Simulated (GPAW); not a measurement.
**1 ML Co on Ir(001), 3 substrate layers: parallel, opposed and spinless runs**

Wanted: the moments of 1 ML Co on Ir(001), 3 substrate layers and the energy of each order that was tried.

Program: GPAW 26.7.0. Level of theory: PBE; plane waves with GPAW's PAW setups, scalar-relativistic. Results are calculated unless marked as measured.

Most raw output is cut from this account.

## 1. Starting point

The cell holds 4 atoms: 3 Ir and 1 Co. Its edges and angles: a = 2.709 Å, b = 2.709 Å, c = 19.596 Å, α = 90.0°, β = 90.0°, γ = 90.0°. pseudomorphic film on the substrate's lattice, hard-sphere layer spacings, unrelaxed, 14 A of vacuum. Vacuum lies along c.

## 2. Start 1: ferro +

Parallel moments need no larger cell; this start tests for a ferromagnetic state only.

File order1.py:

```python
import json
import numpy as np
from ase import Atoms
from ase.parallel import paropen, parprint
from gpaw import GPAW

atoms = Atoms(['Ir', 'Ir', 'Ir', 'Co'],
    cell=[[2.709068, 0.0, 0.0],
         [0.0, 2.709068, 0.0],
         [0.0, 0.0, 19.595874]],
    scaled_positions=[[0.0, 0.0, 0.357218],
         [0.5, 0.5, 0.454973],
         [0.0, 0.0, 0.552729],
         [0.5, 0.5, 0.642782]],
    pbc=True,
    magmoms=[0.0, 0.0, 0.0, 2.0])
atoms.calc = GPAW(mode={'name': 'pw', 'ecut': 500},
    xc='PBE',
    kpts={'size': (12, 12, 1), 'gamma': True},
    occupations={'name': 'fermi-dirac', 'width': 0.05},
    convergence={'density': 1e-05, 'energy': 1e-05},
    maxiter=250,
    symmetry={'tolerance': 1e-4},
    txt='order1.txt')
e = atoms.get_potential_energy(force_consistent=True)
res = {'free_energy': e, 'energy_sigma0': atoms.get_potential_energy(), 'fermi_energy': atoms.calc.get_fermi_level()}
res['moments'] = atoms.get_magnetic_moments().tolist()
res['total'] = atoms.get_magnetic_moment()
parprint('site moments (muB):', np.round(res['moments'], 3))
parprint(f"total moment: {res['total']:.3f} muB")
parprint(f'free energy: {e:.6f} eV')
atoms.calc.write('order1.gpw')
with paropen('results.json', 'w') as f:
    json.dump(res, f)
```

Started as:

```sh
> OMP_NUM_THREADS=1 mpirun -n 4 gpaw python order1.py > order1.log
```

Wall time 48 s (4 MPI ranks of Intel Xeon 6975P-C (Granite Rapids), shared host); peak memory 1 GiB; 3.1 min of CPU time.

Spin moment in the augmentation sphere by atom:

| atom | spin moment in the augmentation sphere (μB) |
| --- | --- |
| Ir1 | 0.11 |
| Ir2 | -0.04 |
| Ir3 | 0.21 |
| Co4 | 1.89 |

Numbers from this step:

| Quantity | Value |
| --- | --- |
| magnetization | 2.206 μB |
| final state | ferromagnetic |

After 28 cycles the largest moment stands at 1.89 μB.

## 3. Run 2 (antiferro q=(1/2,1/2,0) +-)

An opposed order shows whether the pairs that it reverses prefer unlike signs.

The cell is doubled to 8 atoms to hold this order. Its mesh is chosen so that both cells sample the same points.

File order2.py:

```python
import json
import numpy as np
from ase import Atoms
from ase.parallel import paropen, parprint
from gpaw import GPAW

atoms = Atoms(['Ir', 'Ir', 'Ir', 'Ir', 'Ir', 'Ir', 'Co', 'Co'],
    cell=[[5.418136, 0.0, 0.0],
         [2.709068, 2.709068, 0.0],
         [0.0, 0.0, 19.595874]],
    scaled_positions=[[0.0, 0.0, 0.357218],
         [0.5, 0.0, 0.357218],
         [0.0, 0.5, 0.454973],
         [0.5, 0.5, 0.454973],
         [0.0, 0.0, 0.552729],
         [0.5, 0.0, 0.552729],
         [0.0, 0.5, 0.642782],
         [0.5, 0.5, 0.642782]],
    pbc=True,
    magmoms=[0.0, 0.0, 0.0, 0.0, 0.0, 0.0, 2.0, -2.0])
atoms.calc = GPAW(mode={'name': 'pw', 'ecut': 500},
    xc='PBE',
    kpts={'size': (6, 12, 1), 'gamma': True},
    occupations={'name': 'fermi-dirac', 'width': 0.05},
    convergence={'density': 1e-05, 'energy': 1e-05},
    maxiter=250,
    symmetry={'tolerance': 1e-4},
    txt='order2.txt')
e = atoms.get_potential_energy(force_consistent=True)
res = {'free_energy': e, 'energy_sigma0': atoms.get_potential_energy(), 'fermi_energy': atoms.calc.get_fermi_level()}
res['moments'] = atoms.get_magnetic_moments().tolist()
res['total'] = atoms.get_magnetic_moment()
parprint('site moments (muB):', np.round(res['moments'], 3))
parprint(f"total moment: {res['total']:.3f} muB")
parprint(f'free energy: {e:.6f} eV')
atoms.calc.write('order2.gpw')
with paropen('results.json', 'w') as f:
    json.dump(res, f)
```

Started as:

```sh
> OMP_NUM_THREADS=1 mpirun -n 4 gpaw python order2.py > order2.log
```

It took 6.5 min on 4 MPI ranks; peak memory 2 GiB.

Spin moment in the augmentation sphere by atom:

| atom | spin moment in the augmentation sphere (μB) |
| --- | --- |
| Ir1 | 0.00 |
| Ir2 | 0.00 |
| Ir3 | -0.06 |
| Ir4 | 0.06 |
| Ir5 | 0.00 |
| Ir6 | 0.00 |
| Co7 | 1.61 |
| Co8 | -1.61 |

This step gave:

| Quantity | Value |
| --- | --- |
| magnetization | 0 μB |
| final state | antiferromagnetic |

It lies 129 meV a seeded atom over the first start, and its largest moment is 1.61 μB against 1.89 μB.

## 4. Run 3 (antiferro q=(0,1/2,0) +-)

This order needs a doubled cell of 8 atoms. Its mesh is chosen so that both cells sample the same points.

File order3.py:

```python
import json
import numpy as np
from ase import Atoms
from ase.parallel import paropen, parprint
from gpaw import GPAW

atoms = Atoms(['Ir', 'Ir', 'Ir', 'Ir', 'Ir', 'Ir', 'Co', 'Co'],
    cell=[[2.709068, 0.0, 0.0],
         [0.0, 5.418136, 0.0],
         [0.0, 0.0, 19.595874]],
    scaled_positions=[[0.0, 0.0, 0.357218],
         [0.0, 0.5, 0.357218],
         [0.5, 0.25, 0.454973],
         [0.5, 0.75, 0.454973],
         [0.0, 0.0, 0.552729],
         [0.0, 0.5, 0.552729],
         [0.5, 0.25, 0.642782],
         [0.5, 0.75, 0.642782]],
    pbc=True,
    magmoms=[0.0, 0.0, 0.0, 0.0, 0.0, 0.0, 2.0, -2.0])
atoms.calc = GPAW(mode={'name': 'pw', 'ecut': 500},
    xc='PBE',
    kpts={'size': (12, 6, 1), 'gamma': True},
    occupations={'name': 'fermi-dirac', 'width': 0.05},
    convergence={'density': 1e-05, 'energy': 1e-05},
    maxiter=250,
    symmetry={'tolerance': 1e-4},
    txt='order3.txt')
e = atoms.get_potential_energy(force_consistent=True)
res = {'free_energy': e, 'energy_sigma0': atoms.get_potential_energy(), 'fermi_energy': atoms.calc.get_fermi_level()}
res['moments'] = atoms.get_magnetic_moments().tolist()
res['total'] = atoms.get_magnetic_moment()
parprint('site moments (muB):', np.round(res['moments'], 3))
parprint(f"total moment: {res['total']:.3f} muB")
parprint(f'free energy: {e:.6f} eV')
atoms.calc.write('order3.gpw')
with paropen('results.json', 'w') as f:
    json.dump(res, f)
```

Started as:

```sh
> OMP_NUM_THREADS=1 mpirun -n 4 gpaw python order3.py > order3.log
```

The job ended after 4.5 min (4 MPI ranks; peak memory 1.7 GiB).

Spin moment in the augmentation sphere by atom:

| atom | spin moment in the augmentation sphere (μB) |
| --- | --- |
| Ir1 | 0.00 |
| Ir2 | 0.00 |
| Ir3 | 0.08 |
| Ir4 | -0.08 |
| Ir5 | 0.00 |
| Ir6 | 0.00 |
| Co7 | 1.71 |
| Co8 | -1.71 |

Numbers from this step:

- magnetization: 0 μB
- final state: antiferromagnetic

It lies 68.8 meV a seeded atom over the first start, and its largest moment is 1.71 μB against 1.89 μB.

## 5. Order 4, typed as no spin polarisation

A run without seeds gives the energy of the state without moments.

File nospin.py:

```python
import json
import numpy as np
from ase import Atoms
from ase.parallel import paropen, parprint
from gpaw import GPAW

atoms = Atoms(['Ir', 'Ir', 'Ir', 'Co'],
    cell=[[2.709068, 0.0, 0.0],
         [0.0, 2.709068, 0.0],
         [0.0, 0.0, 19.595874]],
    scaled_positions=[[0.0, 0.0, 0.357218],
         [0.5, 0.5, 0.454973],
         [0.0, 0.0, 0.552729],
         [0.5, 0.5, 0.642782]],
    pbc=True)
atoms.calc = GPAW(mode={'name': 'pw', 'ecut': 500},
    xc='PBE',
    kpts={'size': (12, 12, 1), 'gamma': True},
    occupations={'name': 'fermi-dirac', 'width': 0.05},
    convergence={'density': 1e-05, 'energy': 1e-05},
    maxiter=250,
    symmetry={'tolerance': 1e-4},
    txt='nospin.txt')
e = atoms.get_potential_energy(force_consistent=True)
res = {'free_energy': e, 'energy_sigma0': atoms.get_potential_energy(), 'fermi_energy': atoms.calc.get_fermi_level()}
parprint(f'free energy: {e:.6f} eV')
atoms.calc.write('nospin.gpw')
with paropen('results.json', 'w') as f:
    json.dump(res, f)
```

Started as:

```sh
> OMP_NUM_THREADS=1 mpirun -n 4 gpaw python nospin.py > nospin.log
```

It took 35 s on 4 MPI ranks; peak memory 0.86 GiB; 2.3 min of CPU time.

Read from the output:

| Quantity | Value |
| --- | --- |
| final state | non-magnetic (no spin polarisation) |

It lies 265 meV a seeded atom over the first start.

## 6. Energies of the orders

These are free energies at a smearing of 0.05 eV, so its entropy term is in the differences. They are divided by the number of seeded atoms, so that cells of unlike size compare. Wavevectors q in the names are fractions of the reciprocal vectors of the first run's cell.

Orders:

| start | final state | typed order kept | energy over the lowest (meV a seeded atom) | largest site moment (μB) | net moment (μB a primitive cell) | mesh matched | CPU time (s) |
| --- | --- | --- | --- | --- | --- | --- | --- |
| ferro + | ferromagnetic | yes | 0 | 1.895 | 2.206 | yes | 188.9 |
| antiferro q=(1/2,1/2,0) +- | antiferromagnetic | yes | 129 | 1.614 | 0 | yes | 1550 |
| antiferro q=(0,1/2,0) +- | antiferromagnetic | yes | 68.8 | 1.714 | 0 | yes | 1081 |
| no spin polarisation | non-magnetic | - | 265.3 | 0 | 0 | yes | 137.6 |

## 7. What came out

```json
{
 "lowest state found": "ferromagnetic (typed ferro +)",
 "largest site moment": "1.89 μB",
 "next state": "antiferromagnetic, 68.8 meV a seeded atom higher",
 "energy gained by spin polarisation": "265 meV a seeded atom"
}
```

In words: The lowest state found is ferromagnetic, reached from the start ferro +, with moments up to 1.89 μB. The next state costs 69 meV a seeded atom. Only 4 starts are shown; other collinear patterns, canted and longer-period orders are not.

[Logs and program files are shortened in this print: banners, set-up blocks, solver, clock and traceback lines can be left out without a mark of their own.]

[Logs are printed without paths, hosts, clocks, repeated set-up lines and the standing remarks that a program may print on its own settings, such as how far it seeks lower states.]

[Hosts, paths, dates, database ids (printed as entryN), source tags and the programs' standing remarks are cut or masked in the printed files.]

[Where a cell is said to come from a database of computed structures, the database is the Materials Project.]
